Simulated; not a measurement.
# 1T-HfS2 monolayer in a perpendicular field

Aim: how the 1T-HfS2 monolayer screens a field along its normal, and what the field does to its bands. A positive field points along +c.

Method: plane-wave DFT, RPBE-D3(BJ), built-in PAW, in the first sound run; inputs show where later runs differ.

Report form: the programs' logs are mostly left out.

## Step 1: Starting point

The cell holds 3 atoms: 2 S and 1 Hf. Cell: a = 3.640 Å, b = 3.640 Å, c = 21.212 Å, α = 90.0°, β = 90.0°, γ = 120.0°. Vacuum lies along c.

## Step 2: Relaxing the slab

The starting cell is a guess, so the in-plane lattice and the atoms are relaxed first, with the slab cut off from its images along the normal. The program lengthens the vector along the normal by itself, so c and the volume that it reports differ from the typed ones.

File input.yaml:

```yaml
crystal:
  lattice:
    - [3.64, 0.0, 0.0]
    - [-1.82, 3.1523324698, 0.0]
    - [0.0, 0.0, 21.2121591907]
  atoms:
    - { symbol: S, position: [0.6666666667, 0.3333333333, 0.4242849546] }
    - { symbol: Hf, position: [0.0, 0.0, 0.5] }
    - { symbol: S, position: [0.3333333333, 0.6666666667, 0.5757150454] }
  periodic: [true, true, false]
kpoints:
  mp_grid: { grid: [12, 12, 1] }
hamiltonian:
  xc: rpbe
  dispersion: d3bj
scf:
  occupations: { method: fermi_dirac, width: 0.05 }
  convergence: { dr2_threshold: 1.0e-09 }
relax:
  f_tol: 0.004
  max_steps: 90
  cell: {}
output:
  write_potential: true
  write_density: true
  volumetric_format: npy
```

Command:

```
$ dft run input.yaml --threads 2 --pin off --max-ram 3072MiB --backend cpu --events-out ev --progress --plain --runs-dir out
```

Elapsed: 81 s, on 2 threads of Arm Neoverse N1, shared host; peak memory 0.6 GiB; 2.6 min of CPU time.

The steps of the relaxation:

| step | energy less that of the first step (eV) | largest force component (eV/Å) | volume (Å³) |
| --- | --- | --- | --- |
| 1 | 0.0000 | 2.2389 | 346.81 |
| 2 | -0.5265 | 0.2155 | 338.71 |
| 3 | -0.6296 | 0.1265 | 319.54 |
| 4 | -0.6388 | 0.0444 | 311.56 |
| 5 | -0.6392 | 0.0053 | 312.71 |
| 6 | -0.6392 | 0.0001 | 312.68 |
| 7* | -0.6381 | 0.0005 | 312.68 |

Relaxation steps marked * repeat the geometry before them on a plane-wave basis chosen anew for their cell, so energy and pressure can jump there.

The run keeps the 12 symmetry operations that it works with, so distortions that break them were not tested.

```
cell as run  before  after  change
      a (Å)   3.640  3.456  -5.0 %
      b (Å)   3.640  3.456  -5.0 %
```

The atoms that moved most (Å, along periodic axes as changes of fractional coordinates times the final cell, across vacuum about the mean position):

```csv
atom,dx,dy,dz,length
S3,0.000,0.000,-0.113,0.113
S1,0.000,0.000,0.113,0.113
```

Final coordinates:

```xyz
3
Lattice="3.4563 0.0000 0.0000 -1.7281 2.9932 0.0000 0.0000 0.0000 30.2243" Properties=species:S:1:pos:R:3
S     1.7281    0.9977    9.1132
Hf    0.0000    0.0000   10.6061
S     0.0000    1.9955   12.0990
```

The lattice constant a goes from 3.640 to 3.456 Å.

## Step 3: Single point, field 0

A sawtooth potential applies the field, turning back in the middle of the vacuum. With the dipole correction the typed value is the field outside the slab. The induced dipole is small, so the SCF threshold is tight.

The cell differs from the one that the last finished run ended in (c 30.224 → 20.986 Å).

File input.yaml:

```yaml
crystal:
  lattice:
    - [3.4562761031, 0.0, 0.0]
    - [-1.7281380515, 2.9932229078, 0.0]
    - [0.0, 0.0, 20.9858395606]
  atoms:
    - { symbol: S, position: [0.6666666667, 0.3333333333, 0.4288606121] }
    - { symbol: Hf, position: [0.0, 0.0, 0.5] }
    - { symbol: S, position: [0.3333333333, 0.6666666667, 0.5711393879] }
kpoints:
  mp_grid: { grid: [18, 18, 1] }
  band_path:
    path: [[0, 0, 0], [0.5, 0, 0], [0.33333333, 0.33333333, 0], [0, 0, 0]]
    npoints: 16
hamiltonian:
  xc: rpbe
  dispersion: d3bj
scf:
  occupations: { method: fermi_dirac, width: 0.02585 }
  convergence: { dr2_threshold: 1.0e-10 }
efield:
  axis: 3
  dipole_correction: true
  ramp_position: 0.97
  ramp_width: 0.06
  amplitude: 0
output:
  dos: { projected: true, e_range: [-6, 5] }
  bader: true
  write_potential: true
  write_density: true
  volumetric_format: npy
  elf: true
```

Elapsed: 49 s, on 2 threads; peak memory 0.51 GiB.

Numbers from this step:

```
dipole along the normal            : 1.29e-6 e·Å
gap along the path                 : 0.7161 eV
smallest direct gap along the path : 1.811 eV
ionisation energy, upper face      : 5.872 eV
electron affinity, upper face      : 5.156 eV
gap, the smaller of path and mesh  : 0.7161 eV
```

Running mean over a fixed 2.8 Å (it still follows the layers) of the planar mean; the ramp of the sawtooth is left out. The electron's electrostatic potential energy less the Fermi level by z:

```csv
z (Å),electron's electrostatic potential energy less the Fermi level (eV)
3.0,5.53
3.5,5.53
4.0,5.53
4.5,5.53
5.0,5.52
5.5,5.52
6.0,5.50
6.5,5.38
7.0,4.82
7.5,3.14
8.0,0.944
8.5,-1.34
9.0,-4.16
9.5,-6.99
10.0,-8.39
10.5,-8.64
11.0,-8.38
11.5,-6.92
12.0,-4.07
12.5,-1.27
13.0,1.01
13.5,3.20
14.0,4.85
14.5,5.39
15.0,5.50
15.5,5.52
16.0,5.52
16.5,5.53
17.0,5.53
17.5,5.53
18.0,5.53
```

The density of states has structure finer than the step of the table below, so its rows give means over 0.25 eV, whole bins alone (the curve runs from -6 to 2.35 eV). Peaks (eV: height): -4.260: 6.39, -4.070: 7.83, -3.220: 9.25, -3.050: 15.8, -2.970: 10.9, -2.060: 10.5, -1.310: 4.55.

Table of density of states by energy, zero at the Fermi level of the run, which the smearing sets inside the gap; means over each step:

energy (eV), density of states (states/eV a cell) and a bar:
```
    -5.75        0.3 #
    -5.50        0.9 ####
    -5.25        1.1 ####
    -5.00        1.8 ########
    -4.75        1.9 ########
    -4.50        1.8 ########
    -4.25        3.6 ###############
    -4.00        4.1 ##################
    -3.75        0.7 ###
    -3.50        2.5 ###########
    -3.25        4.0 #################
    -3.00        7.0 ##############################
    -2.75        3.1 #############
    -2.50        1.4 ######
    -2.25        1.9 ########
    -2.00        3.9 #################
    -1.75        2.6 ###########
    -1.50        3.0 #############
    -1.25        2.3 ##########
    -1.00        0.6 ###
    -0.75        0.4 ##
    -0.50        0.3 #
    -0.25        0.0 
     0.00        0.0 
     0.25        0.0 
     0.50        0.7 ###
     0.75        0.9 ####
     1.00        1.0 ####
     1.25        1.1 #####
     1.50        1.4 ######
     1.75        1.7 #######
     2.00        1.2 #####
```

Projected DOS per atom over height of the atomic layer and energy from the Fermi level. Layers: S Hf S from below.

Ten even steps from '0' (0.00 states/eV) to '9' (1.87 states/eV), each cell a mean:
```
151
060
040
030
030
000
000
000
000
404
717
717
313
747
989
333
535
646
333
222
111
000
```
Columns: height of the atomic layer (Å) from 9 to 12.0; rows upwards: energy from the Fermi level (eV) from -5.96 to 2.32.

Electronic bands along the path, in eV, zero at the Fermi level of the run, which the smearing sets inside the gap:

```
  point  band 16  band 17  band 18  band 19  band 20  band 21  band 22  band 23
      Γ    -3.08    -1.80    -0.35    -0.35     1.66     1.66     2.03     4.85
halfway    -3.22    -2.87    -1.35    -1.34     0.96     3.12     3.12     4.75
      M    -3.30    -3.06    -2.06    -1.44     0.37     4.27     4.61     5.65
halfway    -3.21    -3.00    -2.68    -2.12     1.43     3.84     4.01     5.28
      K    -4.32    -2.72    -2.72    -2.58     2.75     3.16     3.16     5.78
halfway    -3.60    -2.64    -2.28    -1.33     1.85     2.06     3.95     4.69
      Γ    -3.08    -1.80    -0.35    -0.35     1.66     1.66     2.03     4.85
```

Electrostatic potential energy in the ca plane at fractional y = 0.000, with atoms of Hf within 0.2 Å of it. With pseudopotentials it is smooth inside the atoms' cores, unlike the true potential.

Values in eV, 5 rows by 16 columns, each cell a mean:
```
  5   5   5   5   5   5   4  -1 -28 -28  -1   4   5   5   5   5
  5   5   5   5   5   5   3  -1  -8  -8  -1   3   5   5   5   5
  5   5   5   5   5   5   3  -3  -1  -1  -3   3   5   5   5   5
  5   5   5   5   5   5   4  -1 -14 -14  -1   4   5   5   5   5
  5   5   5   5   5   5   4  -2 -30 -30  -2   4   5   5   5   5
```
Columns run along c (16.0 Å, from fractional 0.08 to 0.85 of the cell; values clipped at the 3rd and 97th percentile), rows up along a (3.5 Å). Atoms in or near the plane, at fractional coordinates: Hf at (0.50, 0.00).

ELF in the ca plane at fractional y = 0.000, with atoms of Hf within 0.2 Å of it. It is the smooth field of the valence electrons, not physical close to the nuclei.

Ten even steps from '0' (0.00) to '9' (0.83), each cell a mean:
```
00000000000000000001105999820100000000000000
00000000000000000123422687413431000000000000
00000000000000001367873121258875200000000000
00000000000000013689997412589987420000000000
00000000000000013689998523699997520000000000
00000000000000002578986211479986310000000000
00000000000000000245642354236653100000000000
00000000000000000011213899611210000000000000
00000000000000000000006999820000000000000000
```
Columns run along c (16.0 Å, from fractional 0.08 to 0.85 of the cell), rows up along a (3.5 Å). Atoms in or near the plane, at fractional coordinates: Hf at (0.50, 0.00).

Valence density in the ca plane at fractional y = 0.000, with atoms of Hf within 0.2 Å of it. It is the smooth field of the valence electrons, not physical close to the nuclei.

Values in e/Å³, 5 rows by 16 columns, each cell a mean:
```
 0  0  0  0  0  0  0  0  7  7  0  0  0  0  0  0
 0  0  0  0  0  0  0  0  0  0  0  0  0  0  0  0
 0  0  0  0  0  0  0  0  0  0  0  0  0  0  0  0
 0  0  0  0  0  0  0  0  1  1  0  0  0  0  0  0
 0  0  0  0  0  0  0  0 11 11  0  0  0  0  0  0
```
Columns run along c (16.0 Å, from fractional 0.08 to 0.85 of the cell), rows up along a (3.5 Å). Atoms in or near the plane, at fractional coordinates: Hf at (0.50, 0.00).

The gap is 0.72 eV, with the valence edge 5.87 eV and the conduction edge 5.16 eV under the upper vacuum level. Spin-orbit coupling, left out in this run, matters for the bands of elements this heavy.

## Step 4: Atoms held, field 0.03 V/Å

Changes to input.yaml since step 3:

```diff
@@ -25,6 +25,4 @@
   ramp_width: 0.06
-  amplitude: 0
+  amplitude: 0.03
 output:
-  dos: { projected: true, e_range: [-6, 5] }
-  bader: true
   write_potential: true
@@ -32,2 +30 @@
   volumetric_format: npy
-  elf: true
```

Wall time 39 s (2 threads); peak memory 0.49 GiB.

The dipole is 0.00831 e·Å, and the gap 0.716 eV.

## Step 5: Atoms held, field -0.03 V/Å

Changes to input.yaml since step 4:

```diff
@@ -25,3 +25,3 @@
   ramp_width: 0.06
-  amplitude: 0.03
+  amplitude: -0.03
 output:
```

Wall time 44 s (2 threads); peak memory 0.49 GiB.

The dipole is -0.00831 e·Å, and the gap 0.716 eV.

## Step 6: Single point, field 0.15 V/Å

Changes to input.yaml since step 5:

```diff
@@ -25,3 +25,3 @@
   ramp_width: 0.06
-  amplitude: -0.03
+  amplitude: 0.15
 output:
```

Elapsed: 44 s, on 2 threads; peak memory 0.49 GiB.

The dipole is 0.0416 e·Å, and the gap 0.716 eV.

## Step 7: Atoms held, field 0.25 V/Å

Changes to input.yaml since step 6:

```diff
@@ -25,3 +25,3 @@
   ramp_width: 0.06
-  amplitude: 0.15
+  amplitude: 0.25
 output:
```

It took 50 s on 2 threads; peak memory 0.5 GiB.

The dipole is 0.0693 e·Å, and the gap 0.716 eV.

## Step 8: Atoms held, field -0.25 V/Å

Changes to input.yaml since step 7:

```diff
@@ -25,4 +25,6 @@
   ramp_width: 0.06
-  amplitude: 0.25
+  amplitude: -0.25
 output:
+  dos: { projected: true, e_range: [-6, 5] }
+  bader: true
   write_potential: true
@@ -30 +32,2 @@
   volumetric_format: npy
+  elf: true
```

Elapsed: 68 s, on 2 threads; peak memory 0.5 GiB.

The dipole is -0.0693 e·Å, and the gap 0.716 eV.

## Step 9: Response, atoms held

This step: plane-wave DFT, RPBE-D3(BJ), built-in PAW; response to a field along the normal, atoms held.

The dipoles give the slope, and the difference of two potentials shows where the field is screened.

This step gave:

```yaml
equivalent_conductor_thickness_p_eps_0ae: 4.846 Å
distance_between_the_outer_atoms: 2.986 Å
```

The dipole of the cell by applied field:

| applied field (V/Å) | dipole of the cell (e·Å) |
| --- | --- |
| -0.250 | -0.0693 |
| -0.030 | -0.00831 |
| 0.000 | 1.3e-6 |
| 0.030 | 0.00831 |
| 0.150 | 0.0416 |
| 0.250 | 0.0693 |

Local field over the applied field, running mean. From the potentials at -0.03 and 0.03 V/Å; running mean over 2.5 Å. Local field over applied field against z:

| z (Å) | local field over applied field |
| --- | --- |
| 4.08 | 1.000 |
| 4.52 | 0.999 |
| 4.95 | 0.998 |
| 5.39 | 0.994 |
| 5.83 | 0.984 |
| 6.27 | 0.960 |
| 6.70 | 0.905 |
| 7.14 | 0.802 |
| 7.58 | 0.658 |
| 8.02 | 0.501 |
| 8.45 | 0.346 |
| 8.89 | 0.211 |
| 9.33 | 0.120 |
| 9.76 | 0.0774 |
| 10.20 | 0.0620 |
| 10.78 | 0.0620 |
| 11.22 | 0.0773 |
| 11.66 | 0.120 |
| 12.10 | 0.211 |
| 12.53 | 0.346 |
| 12.97 | 0.501 |
| 13.41 | 0.658 |
| 13.84 | 0.802 |
| 14.28 | 0.905 |
| 14.72 | 0.960 |
| 15.16 | 0.984 |
| 15.59 | 0.994 |
| 16.03 | 0.998 |
| 16.47 | 0.999 |
| 16.91 | 1.000 |

Electrons, planar mean, per unit field. Induced electron density against z:

```
z (Å)  induced electron density (e/Å³ per V/Å)
 4.08                                   9.5e-7
 4.52                                   2.8e-6
 4.95                                   8.4e-6
 5.39                                   2.5e-5
 5.83                                   7.0e-5
 6.27                                   1.9e-4
 6.70                                   4.7e-4
 7.14                                  0.00109
 7.58                                  0.00240
 8.02                                  0.00385
 8.45                                  0.00298
 8.89                                   6.7e-4
 9.33                                   5.5e-4
 9.76                                  -4.2e-4
10.20                                  -5.2e-4
10.78                                   5.2e-4
11.22                                   4.2e-4
11.66                                  -5.5e-4
12.10                                  -6.7e-4
12.53                                 -0.00298
12.97                                 -0.00385
13.41                                 -0.00240
13.84                                 -0.00109
14.28                                  -4.7e-4
14.72                                  -1.9e-4
15.16                                  -7.0e-5
15.59                                  -2.5e-5
16.03                                  -8.4e-6
16.47                                  -2.8e-6
16.91                                  -9.5e-7
```

The smaller of the gaps on the path and on the k-mesh, counted as 0 under 0.03 eV. The gap stays at 0.716 eV for applied field from -0.25 to 0.25 V/Å.

By hand: between -0.03 and 0.03 V/Å the dipole changes by 0.01662 e·Å, a slope of 0.2771 e·Å²/V. A perfect conductor of thickness t has p = ε₀AEt, so t = 180.95 × 0.2771 / 10.345 = 4.85 Å (e/ε₀ = 180.95 V·Å, A in Å²).

The induced dipole is that of a conductor 4.85 Å thick.

## Step 10: Relaxing in the field, field 0.1 V/Å

This step: plane-wave DFT, RPBE-D3(BJ), built-in PAW.

Now the atoms may follow the field. A weak field makes forces of meV/Å to tens of meV/Å, so the force tolerance is set well below the usual one.

input.yaml, the sections that differ from step 8:

```yaml
kpoints:
  mp_grid: { grid: [12, 12, 1] }
efield:
  axis: 3
  dipole_correction: true
  ramp_position: 0.97
  ramp_width: 0.06
  amplitude: 0.1
relax:
  f_tol: 0.001
  max_steps: 60
output:
  write_potential: true
  write_density: true
  volumetric_format: npy
# crystal, hamiltonian, scf: as in step 8
```

Wall time 47 s (2 threads); peak memory 0.42 GiB.

No atom moved by 0.005 Å in the relaxation.

Numbers from this step:

```yaml
dipole_along_the_normal: 0.02838 e·Å
```

The relaxation took 3 steps and lowered the energy by 3.4e-5 eV; the largest force on the free atoms ends at 7.8e-5 eV/Å.

The dipole is 0.0284 e·Å, and the gap on the mesh 0.716 eV.

## Step 11: Relaxing in the field, field -0.1 V/Å

The opposite sign, again from the field-free geometry; the difference of the two cancels what relaxes without a field.

Changes to input.yaml since step 10:

```diff
@@ -22,3 +22,3 @@
   ramp_width: 0.06
-  amplitude: 0.1
+  amplitude: -0.1
 relax:
```

The job ended after 40 s (2 threads; peak memory 0.43 GiB; 48 s of CPU time).

No atom moved by 0.005 Å in the relaxation.

This step gave:

| Quantity | Value |
| --- | --- |
| dipole along the normal | -0.02838 e·Å |

The relaxation took 3 steps and lowered the energy by 3.4e-5 eV; the largest force on the free atoms ends at 7.8e-5 eV/Å.

The dipole is -0.0284 e·Å, and the gap on the mesh 0.716 eV.

## Step 12: Response, atoms relaxed

This step: plane-wave DFT, RPBE-D3(BJ), built-in PAW; response to a field along the normal, atoms relaxed.

The same analysis on the two relaxed runs holds the ionic part too; their mesh is coarser, so small differences from the held value can come from that.

This step gave:

- equivalent conductor thickness p/(ε₀AE): 4.964 Å

The dipole of the cell by applied field:

```
applied field (V/Å)  dipole of the cell (e·Å)
            -0.1000                   -0.0284
             0.1000                    0.0284
```

Local field over the applied field, running mean. From the potentials at -0.1 and 0.1 V/Å; running mean over 2.5 Å. Local field over applied field against z:

z (Å), local field over applied field and a bar from the least value:
```
     4.08      1.000 ##############################
     4.52      0.999 ##############################
     4.95      0.998 ##############################
     5.39      0.994 ##############################
     5.83      0.983 ##############################
     6.27      0.957 #############################
     6.70      0.894 ###########################
     7.14      0.773 ########################
     7.58      0.660 ####################
     8.02      0.541 #################
     8.45      0.437 ##############
     8.89      0.247 #########
     9.33      0.101 #####
     9.76     -0.010 ##
    10.20     -0.074 
    10.78     -0.074 
    11.22     -0.010 ##
    11.66      0.101 #####
    12.10      0.247 #########
    12.53      0.437 ##############
    12.97      0.541 #################
    13.41      0.660 ####################
    13.84      0.773 ########################
    14.28      0.894 ###########################
    14.72      0.957 #############################
    15.16      0.983 ##############################
    15.59      0.994 ##############################
    16.03      0.998 ##############################
    16.47      0.999 ##############################
    16.91      1.000 ##############################
```

Electrons, planar mean, per unit field. The induced electron density by z:

```
z (Å)  induced electron density (e/Å³ per V/Å)
  4.5                                   2.8e-6
  5.0                                   9.8e-6
  5.5                                   3.3e-5
  6.0                                   1.1e-4
  6.5                                   3.3e-4
  7.0                                   8.9e-4
  7.5                                  0.00247
  8.0                                  0.00530
  8.5                                  0.00419
  9.0                                  -3.7e-4
  9.5                                 -0.00655
 10.0                                  -0.0437
 10.5                                  0.00159
 11.0                                   0.0424
 11.5                                  0.00599
 12.0                                   3.3e-4
 12.5                                 -0.00437
 13.0                                 -0.00522
 13.5                                 -0.00240
 14.0                                  -8.7e-4
 14.5                                  -3.2e-4
 15.0                                  -1.0e-4
 15.5                                  -3.2e-5
 16.0                                  -9.4e-6
 16.5                                  -2.7e-6
```

The induced dipole is that of a conductor 4.96 Å thick.

[end of part 1 of 2]

[Logs are printed without paths, hosts, clocks, repeated set-up lines and the standing remarks that a program may print on its own settings, such as how far it seeks lower states.]

[Hosts, paths, dates, database ids (printed as entryN), source tags and the programs' standing remarks are cut or masked in the printed files.]

[Maps of the electrostatic potential energy from the program leave out the sawtooth potential of an applied field or a dipole correction, so their vacuum need not be flat; planar profiles and work functions include it.]

[The density of states shown here was stored with 400 of the rows of the run's finer table, so its peaks can read low, often by over a quarter, or be missed, and its means over a window can be off by a tenth or more.]
